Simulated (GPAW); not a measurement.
Computed results, one entry a study.

```
! title: Ti2NO2 MXene monolayer: simulated STM images
! method: GPAW, PAW setups; slab in vacuum (and 1 further level or step)
! program: GPAW 26.7.0
! settings of one run: mode pw, cutoff 500 eV, PBE, k mesh (12, 12), fermi-dirac smearing, smearing width 0.05 eV, nbands 160, dipole on, probe 5.8 Å, height 3.5 Å, vac 8 Å, STM (-2, -1, 1.5) V
! cost: 3 runs, 17 min in all on 1 thread of Arm Neoverse V1, shared host (the runs of this entry)
! notes: This run has no spin polarisation, although Ti can carry a moment. The images are of Tersoff-Hamann type: an s-wave tip, no tip-sample forces, heights closer than in a microscope. The cell holds an odd number of electrons, so without spin polarisation it must come out metallic and without a moment, whatever its true state. The layer’s cell and atoms come from the relaxation; spin-orbit coupling and temperature are left out.
! work function, both faces: 5.83 eV
! dipole along the normal: -1.8e-4 e Å
! corrugation at -2 V: 0.201 Å
! corrugation at -1 V: 0.201 Å
! corrugation at 1.5 V: 0.116 Å as printed, 0.032 Å or less without short-wave noise
CELL_PARAMETERS angstrom
2.96359 0.00000 0.00000
-1.48180 2.56655 0.00000
0.00000 0.00000 20.47730
ATOMIC_POSITIONS crystal
O 0.33333 0.66666 0.39068
Ti 0.66667 0.33333 0.43778
N 0.00000 0.00000 0.50000
Ti 0.33333 0.66666 0.56222
O 0.66667 0.33333 0.60932
```

[Logs are printed without paths, hosts, clocks, repeated set-up lines and the standing remarks that a program may print on its own settings, such as how far it seeks lower states.]

[Hosts, paths, dates, database ids (printed as entryN), source tags and the programs' standing remarks are cut or masked in the printed files.]
